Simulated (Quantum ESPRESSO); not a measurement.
# MnO (Manganosite): which magnetic order is lowest, part 2 of 3

Aim: find out which collinear order of MnO (Manganosite) costs least.

Quantum ESPRESSO 7.5; PBE with U = 4 eV on Mn d (ortho-atomic projectors); plane waves with GBRV 1.5 PBE potentials, no spin-orbit coupling.

So far: Set-up; Run 1 (ferro +).

### 3. Start 2: antiferro q=(0,1/2,1/2) +−

The cell is doubled to 4 atoms to hold this order. The wavevector q is in fractions of the reciprocal vectors of the crystal's primitive cell, as the cells of these inputs are built from it; moments change sign between cells as cos(2π q·R).

The input, pw.in:

```
&CONTROL
  calculation = 'scf'
  prefix = 'pwscf'
  outdir = './tmp'
  pseudo_dir = './pseudo'
  disk_io = 'nowf'
/
&SYSTEM
  ibrav = 0
  celldm(1) = 8
  nat = 4
  ntyp = 3
  ecutwfc = 40
  ecutrho = 280
  nbnd = 30
  occupations = 'smearing'
  smearing = 'fd'
  degauss = 0.00367493
  nspin = 2
  starting_magnetization(1) = 0.3
  starting_magnetization(2) = -0.3
  starting_magnetization(3) = 0
/
&ELECTRONS
  conv_thr = 8d-09
  electron_maxstep = 150
  mixing_beta = 0.3
/
ATOMIC_SPECIES
Mn1    54.9380 mn_pbe_v1.5.uspp.F.UPF
Mn2    54.9380 mn_pbe_v1.5.uspp.F.UPF
O      15.9990 o_pbe_v1.2.uspp.F.UPF
CELL_PARAMETERS alat
   0.0000000000000    0.5251076468804    0.5251076468804
   1.0502152937608    0.0000000000000    1.0502152937608
   1.0502152937608    0.5251076468804    0.5251076468804
ATOMIC_POSITIONS crystal
Mn1     0.0000000000    0.0000000000    0.0000000000
Mn2     0.0000000000    0.5000000000    0.0000000000
O       0.5000000000    0.0000000000    0.5000000000
O       0.5000000000    0.5000000000    0.5000000000
K_POINTS automatic
10 5 10 0 0 0
HUBBARD {ortho-atomic}
U Mn1-3d 4.0000
U Mn2-3d 4.0000
```

Launch:

```bash
> OMP_NUM_THREADS=1 mpirun -n 4 pw.x -nk 4 -in pw.in > pw.out
```

What it wrote:

```text
[banner, memory and clock lines left out]
Program PWSCF v.7.5 starts

     Message from routine setup:
     using ibrav=0 with symmetry is DISCOURAGED, use correct ibrav instead

     bravais-lattice index     =            0
     lattice parameter (alat)  =       8.0000  a.u.
     unit-cell volume          =     296.5343 (a.u.)^3
     number of atoms/cell      =            4
     number of atomic types    =            3
     number of electrons       =        42.00
     number of Kohn-Sham states=           30
     kinetic-energy cutoff     =      40.0000  Ry
     charge density cutoff     =     280.0000  Ry
     scf convergence threshold =      8.0E-09
     mixing beta               =       0.3000
     number of iterations used =            8  plain     mixing
     Exchange-correlation= SLA  PW   PBE  PBE
                           (   1   4   3   4   0   0   0)
     Hubbard projectors: ortho-atomic
     Hubbard parameters of DFT+U (Dudarev formulation) in eV:
     U(Mn1-3d) =  4.0000
     U(Mn2-3d) =  4.0000

     Internal variables: lda_plus_u =T, lda_plus_u_kind = 0

     Internal variables: orbital_resolved =F, hub_pot_fix =F, apply_U = F

     celldm(1)=   8.000000  celldm(2)=   0.000000  celldm(3)=   0.000000
     celldm(4)=   0.000000  celldm(5)=   0.000000  celldm(6)=   0.000000

     crystal axes: (cart. coord. in units of alat)
               a(1) = (   0.000000   0.525108   0.525108 )
               a(2) = (   1.050215   0.000000   1.050215 )
               a(3) = (   1.050215   0.525108   0.525108 )

     reciprocal axes: (cart. coord. in units 2 pi/alat)
               b(1) = ( -0.952186  0.952186  0.952186 )
               b(2) = ( -0.000000 -0.952186  0.952186 )
               b(3) = (  0.952186  0.952186 -0.952186 )

     PseudoPot. # 1 for Mn read from file:
     mn_pbe_v1.5.uspp.F.UPF
     Pseudo is Ultrasoft + core correction, Zval = 15.0

     PseudoPot. # 2 for Mn read from file:
     mn_pbe_v1.5.uspp.F.UPF
     Pseudo is Ultrasoft + core correction, Zval = 15.0

     PseudoPot. # 3 for O  read from file:
     o_pbe_v1.2.uspp.F.UPF
     Pseudo is Ultrasoft + core correction, Zval =  6.0

     atomic species   valence    mass     pseudopotential
     Mn1              15.00    54.93800     Mn( 1.00)
     Mn2              15.00    54.93800     Mn( 1.00)
     O                 6.00    15.99900     O ( 1.00)

     Starting magnetic structure
     atomic species   magnetization
     Mn1             0.300
     Mn2            -0.300
     O               0.000

     16 Sym. Ops., with inversion, found

   Cartesian axes

     site n.     atom                  positions (alat units)
         1        Mn1    tau(   1) = (   0.0000000   0.0000000   0.0000000  )
         2        Mn2    tau(   2) = (   0.5251076   0.0000000   0.5251076  )
         3        O      tau(   3) = (   0.5251076   0.5251076   0.5251076  )
         4        O      tau(   4) = (   1.0502153   0.5251076   1.0502153  )

     number of k points=    63  Fermi-Dirac smearing, width (Ry)=  0.0037
                       cart. coord. in units 2pi/alat
        k(    1) = (   0.0000000   0.0000000   0.0000000), wk =   0.0020000
        k(    2) = (   0.0952186   0.0952186  -0.0952186), wk =   0.0160000
        k(    3) = (   0.1904371   0.1904371  -0.1904371), wk =   0.0160000
        k(    4) = (   0.2856557   0.2856557  -0.2856557), wk =   0.0160000
        k(    5) = (   0.3808743   0.3808743  -0.3808743), wk =   0.0160000
        [... 58 further k-points ...]

     Dense  grid:    23493 G-vectors     FFT dimensions: (  32,  64,  60)

     Smooth grid:    10133 G-vectors     FFT dimensions: (  24,  48,  45)

     Check: negative core charge=   -0.000053
     Generating pointlists ...
     new r_m :   0.2166 (alat units)  1.7329 (a.u.) for type    1
     new r_m :   0.2166 (alat units)  1.7329 (a.u.) for type    2
     new r_m :   0.2166 (alat units)  1.7329 (a.u.) for type    3

     Initial potential from superposition of free atoms

     starting charge      40.9998, renormalised to      42.0000

     STARTING HUBBARD OCCUPATIONS:

     =================== HUBBARD OCCUPATIONS ===================
     ------------------------ ATOM    1 ------------------------
     Tr[ns(  1)] (up, down, total) =   5.00000  0.00000  5.00000
     Atomic magnetic moment for atom   1 =   5.00000
     [... lines left out ...]
     ------------------------ ATOM    2 ------------------------
     Tr[ns(  2)] (up, down, total) =   0.00000  5.00000  5.00000
     Atomic magnetic moment for atom   2 =  -5.00000
     [... lines left out ...]
     Number of occupied Hubbard levels =   10.0000

     Atomic wfc used for Hubbard projectors are orthogonalized

     Starting wfcs are   34 randomized atomic wfcs

     Self-consistent Calculation

     iteration #  1     ecut=    40.00 Ry     beta= 0.30
     Davidson diagonalization with overlap
     ethr =  1.00E-02,  avg # of iterations =  2.5

     =================== HUBBARD OCCUPATIONS ===================
     ------------------------ ATOM    1 ------------------------
     Tr[ns(  1)] (up, down, total) =   4.85981  0.14820  5.00801
     Atomic magnetic moment for atom   1 =   4.71160
     [... lines left out ...]
     ------------------------ ATOM    2 ------------------------
     Tr[ns(  2)] (up, down, total) =   0.14824  4.85959  5.00783
     Atomic magnetic moment for atom   2 =  -4.71135
     [... lines left out ...]
     Number of occupied Hubbard levels =   10.0158

     total energy              =    -486.74857624 Ry
     estimated scf accuracy    <       1.19453621 Ry

     total magnetization       =     0.00 Bohr mag/cell
     absolute magnetization    =     9.51 Bohr mag/cell

     iteration #  2     ecut=    40.00 Ry     beta= 0.30
     Davidson diagonalization with overlap
     ethr =  2.84E-03,  avg # of iterations =  2.0

     total energy              =    -486.97968442 Ry
     estimated scf accuracy    <       0.05850344 Ry

     total magnetization       =    -0.00 Bohr mag/cell
     absolute magnetization    =     9.61 Bohr mag/cell

     [... further iterations left out ...]

     iteration # 11     ecut=    40.00 Ry     beta= 0.30
     Davidson diagonalization with overlap
     ethr =  2.73E-10,  avg # of iterations =  1.5

     negative rho (up, down):  5.201E-04 5.201E-04

     total energy              =    -486.99593597 Ry
     estimated scf accuracy    <       0.00000002 Ry

     total magnetization       =     0.00 Bohr mag/cell
     absolute magnetization    =     9.68 Bohr mag/cell

     iteration # 12     ecut=    40.00 Ry     beta= 0.30
     Davidson diagonalization with overlap
     ethr =  4.84E-11,  avg # of iterations =  2.0

     negative rho (up, down):  5.199E-04 5.199E-04

     Magnetic moment per site  (integrated on atomic sphere of radius R)
     atom   1 (R=0.217)  charge= 12.5745  magn=  4.2791
     atom   2 (R=0.217)  charge= 12.5745  magn= -4.2791
     atom   3 (R=0.217)  charge=  5.9840  magn= -0.0596
     atom   4 (R=0.217)  charge=  5.9840  magn=  0.0596

     End of self-consistent calculation

     =================== HUBBARD OCCUPATIONS ===================
     ------------------------ ATOM    1 ------------------------
     Tr[ns(  1)] (up, down, total) =   4.96406  0.25341  5.21747
     Atomic magnetic moment for atom   1 =   4.71065
     [... lines left out ...]
     ------------------------ ATOM    2 ------------------------
     Tr[ns(  2)] (up, down, total) =   0.25341  4.96406  5.21747
     Atomic magnetic moment for atom   2 =  -4.71065
     [... lines left out ...]
     Number of occupied Hubbard levels =   10.4349

     Number of k-points >= 100: set verbosity='high' to print the bands.

     the Fermi energy is    13.1520 ev

!    total energy              =    -486.99593600 Ry
     estimated scf accuracy    <          2.1E-09 Ry
     smearing contrib. (-TS)   =      -0.00000065 Ry
     internal energy E=F+TS    =    -486.99593535 Ry

     The total energy is F=E-TS. E is the sum of the following terms:
     one-electron contribution =    -218.75344191 Ry
     hartree contribution      =     131.61023848 Ry
     xc contribution           =     -68.38143057 Ry
     ewald contribution        =    -331.55128498 Ry
     Hubbard energy            =       0.07998364 Ry

     total magnetization       =     0.00 Bohr mag/cell
     absolute magnetization    =     9.68 Bohr mag/cell

     convergence has been achieved in  12 iterations
```

It took 30 s on 4 MPI ranks of Intel Xeon Platinum 8488C (Sapphire Rapids), shared host; peak memory 0.53 GiB; 2 min of CPU time.

Spin moment in the atom's sphere by atom:

```csv
atom,spin moment in the atom's sphere (μB)
Mn1,4.28
Mn2,-4.28
O3,-0.06
O4,0.06
```

Read from the output:

```yaml
smearing_term_ts: 8.89e-6 eV
magnetization: 0 μB
absolute_magnetization: 9.678 μB
final_state: antiferromagnetic
```

Spin density in the ac plane of the conventional cell at fractional y = 0.000, with atoms of Mn and O within 0.2 Å of it.

Ten even steps from '0' (-7.0 e/Å³) to '9' (7.0 e/Å³), each cell a mean:
```
97555444445558
65555444445555
55554444445555
55544444444555
55544444444455
55544432344455
55544300244455
55544410244455
55544443444455
55544444444555
55554444445555
55555444445555
76555444445556
97555444445569
```
Columns run along a (4.4 Å), rows up along c (4.4 Å), edges of the conventional cell, whose origin can differ from the input's. Atoms in or near the plane, at fractional coordinates: Mn at (0.00, 0.00), Mn at (0.50, 0.50), O at (0.50, 0.00), O at (0.00, 0.50).

Valence density in the ac plane of the conventional cell at fractional y = 0.000, with atoms of Mn and O within 0.2 Å of it. It is the smooth field of the valence electrons, not physical close to the nuclei.

Ten even steps from '_' (0 e/Å³) to '@' (18 e/Å³), each cell a mean:
```
@@++______..::--..______::@@
--..________....__________::
____________________________
____________________________
____________________________
::..______..++##--________..
--::______--@@####______..--
--..______::@@@@++______..::
..__________::--..________..
____________________________
____________________________
____________________________
##--________..::..______..++
####______..----::______--@@
```
Columns run along a (4.4 Å), rows up along c (4.4 Å), edges of the conventional cell, whose origin can differ from the input's. Atoms in or near the plane, at fractional coordinates: Mn at (0.00, 0.00), Mn at (0.50, 0.50), O at (0.50, 0.00), O at (0.00, 0.50).

### 4. Run 3 (antiferro q=(0,0,1/2) +−)

The cell is doubled to 4 atoms to hold this order.

pw.in: that of step 3 with these lines changed.

```diff
@@ -34,11 +34,11 @@
    0.0000000000000    0.5251076468804    0.5251076468804
-   1.0502152937608    0.0000000000000    1.0502152937608
-   1.0502152937608    0.5251076468804    0.5251076468804
+   0.5251076468804    0.0000000000000    0.5251076468804
+   1.0502152937608    1.0502152937608    0.0000000000000
 ATOMIC_POSITIONS crystal
 Mn1     0.0000000000    0.0000000000    0.0000000000
-Mn2     0.0000000000    0.5000000000    0.0000000000
-O       0.5000000000    0.0000000000    0.5000000000
-O       0.5000000000    0.5000000000    0.5000000000
+Mn2     0.0000000000    0.0000000000    0.5000000000
+O       0.5000000000    0.5000000000    0.2500000000
+O       0.5000000000    0.5000000000    0.7500000000
 K_POINTS automatic
-10 5 10 0 0 0
+10 10 5 0 0 0
 HUBBARD {ortho-atomic}
```

What it wrote:

```text
     [... lines left out ...]
Program PWSCF v.7.5 starts
     [... lines left out ...]
     number of atoms/cell      =            4
     [... lines left out ...]
     number of electrons       =        42.00
     number of Kohn-Sham states=           30
     kinetic-energy cutoff     =      40.0000  Ry
     charge density cutoff     =     280.0000  Ry
     scf convergence threshold =      8.0E-09
     [... lines left out ...]
     12 Sym. Ops., with inversion, found
     [... lines left out ...]
     number of k points=    58  Fermi-Dirac smearing, width (Ry)=  0.0037
     [... lines left out ...]
     iteration # 11     ecut=    40.00 Ry     beta= 0.30
     [... lines left out ...]
     Magnetic moment per site  (integrated on atomic sphere of radius R)
     atom   1 (R=0.217)  charge= 12.5825  magn=  4.2508
     atom   2 (R=0.217)  charge= 12.5825  magn= -4.2508
     atom   3 (R=0.217)  charge=  5.9811  magn= -0.0000
     atom   4 (R=0.217)  charge=  5.9811  magn= -0.0000
     [... lines left out ...]
     Tr[ns(  1)] (up, down, total) =   4.96362  0.27260  5.23623
     [... lines left out ...]
     Tr[ns(  2)] (up, down, total) =   0.27260  4.96362  5.23623
     [... lines left out ...]
     the Fermi energy is    12.6788 ev
!    total energy              =    -486.99865502 Ry
     estimated scf accuracy    <          1.3E-09 Ry
     smearing contrib. (-TS)   =      -0.00000000 Ry
     [... lines left out ...]
     total magnetization       =    -0.00 Bohr mag/cell
     absolute magnetization    =     9.47 Bohr mag/cell
     convergence has been achieved in  11 iterations
```

Run time: 18 s. Hardware: 4 MPI ranks; peak memory 0.46 GiB; 71 s of CPU time.

Spin moment in the atom's sphere by atom:

```csv
atom,spin moment in the atom's sphere (μB)
Mn1,4.25
Mn2,-4.25
O3,0.00
O4,0.00
```

Read from the output:

* smearing term TS: 2.84e-10 eV
* magnetization: 0 μB
* absolute magnetization: 9.473 μB
* final state: antiferromagnetic

### 5. Run 4, typed as no spin polarisation

The input, pw.in:

```
&CONTROL
  calculation = 'scf'
  prefix = 'pwscf'
  outdir = './tmp'
  pseudo_dir = './pseudo'
  disk_io = 'nowf'
/
&SYSTEM
  ibrav = 0
  celldm(1) = 8
  nat = 2
  ntyp = 2
  ecutwfc = 40
  ecutrho = 280
  nbnd = 17
  occupations = 'smearing'
  smearing = 'fd'
  degauss = 0.00367493
/
&ELECTRONS
  conv_thr = 4d-09
  electron_maxstep = 150
  mixing_beta = 0.3
/
ATOMIC_SPECIES
Mn     54.9380 mn_pbe_v1.5.uspp.F.UPF
O      15.9990 o_pbe_v1.2.uspp.F.UPF
CELL_PARAMETERS alat
   0.0000000000000    0.5251076468804    0.5251076468804
   0.5251076468804    0.0000000000000    0.5251076468804
   0.5251076468804    0.5251076468804    0.0000000000000
ATOMIC_POSITIONS crystal
Mn      0.0000000000    0.0000000000    0.0000000000
O       0.5000000000    0.5000000000    0.5000000000
K_POINTS automatic
10 10 10 0 0 0
HUBBARD {ortho-atomic}
U Mn-3d 4.0000
```

What it wrote:

```text
     [... lines left out ...]
Program PWSCF v.7.5 starts
     [... lines left out ...]
     number of atoms/cell      =            2
     [... lines left out ...]
     number of electrons       =        21.00
     number of Kohn-Sham states=           17
     kinetic-energy cutoff     =      40.0000  Ry
     charge density cutoff     =     280.0000  Ry
     scf convergence threshold =      4.0E-09
     [... lines left out ...]
     48 Sym. Ops., with inversion, found
     [... lines left out ...]
     number of k points=    47  Fermi-Dirac smearing, width (Ry)=  0.0037
     [... lines left out ...]
     iteration # 12     ecut=    40.00 Ry     beta= 0.30
     [... lines left out ...]
     Tr[ns(  1)] =   5.51828
     [... lines left out ...]
     the Fermi energy is    11.5442 ev
!    total energy              =    -243.17288722 Ry
     estimated scf accuracy    <          2.6E-10 Ry
     smearing contrib. (-TS)   =      -0.00526525 Ry
     [... lines left out ...]
     convergence has been achieved in  12 iterations
```

Run time: 3.4 s. Hardware: 4 MPI ranks; peak memory 0.29 GiB; 13 s of CPU time.

This step gave:

```
smearing term TS : 0.07164 eV
final state      : non-magnetic (no spin polarisation)
```

[end of part 2 of 3]

[Logs and program files are shortened in this print: banners, set-up blocks, solver, clock and traceback lines can be left out without a mark of their own.]

[Logs are printed without paths, hosts, clocks, repeated set-up lines and the standing remarks that a program may print on its own settings, such as how far it seeks lower states.]

[Hosts, paths, dates, database ids (printed as entryN), source tags and the programs' standing remarks are cut or masked in the printed files.]

[Where a cell is said to come from a database of computed structures, the database is the Materials Project.]
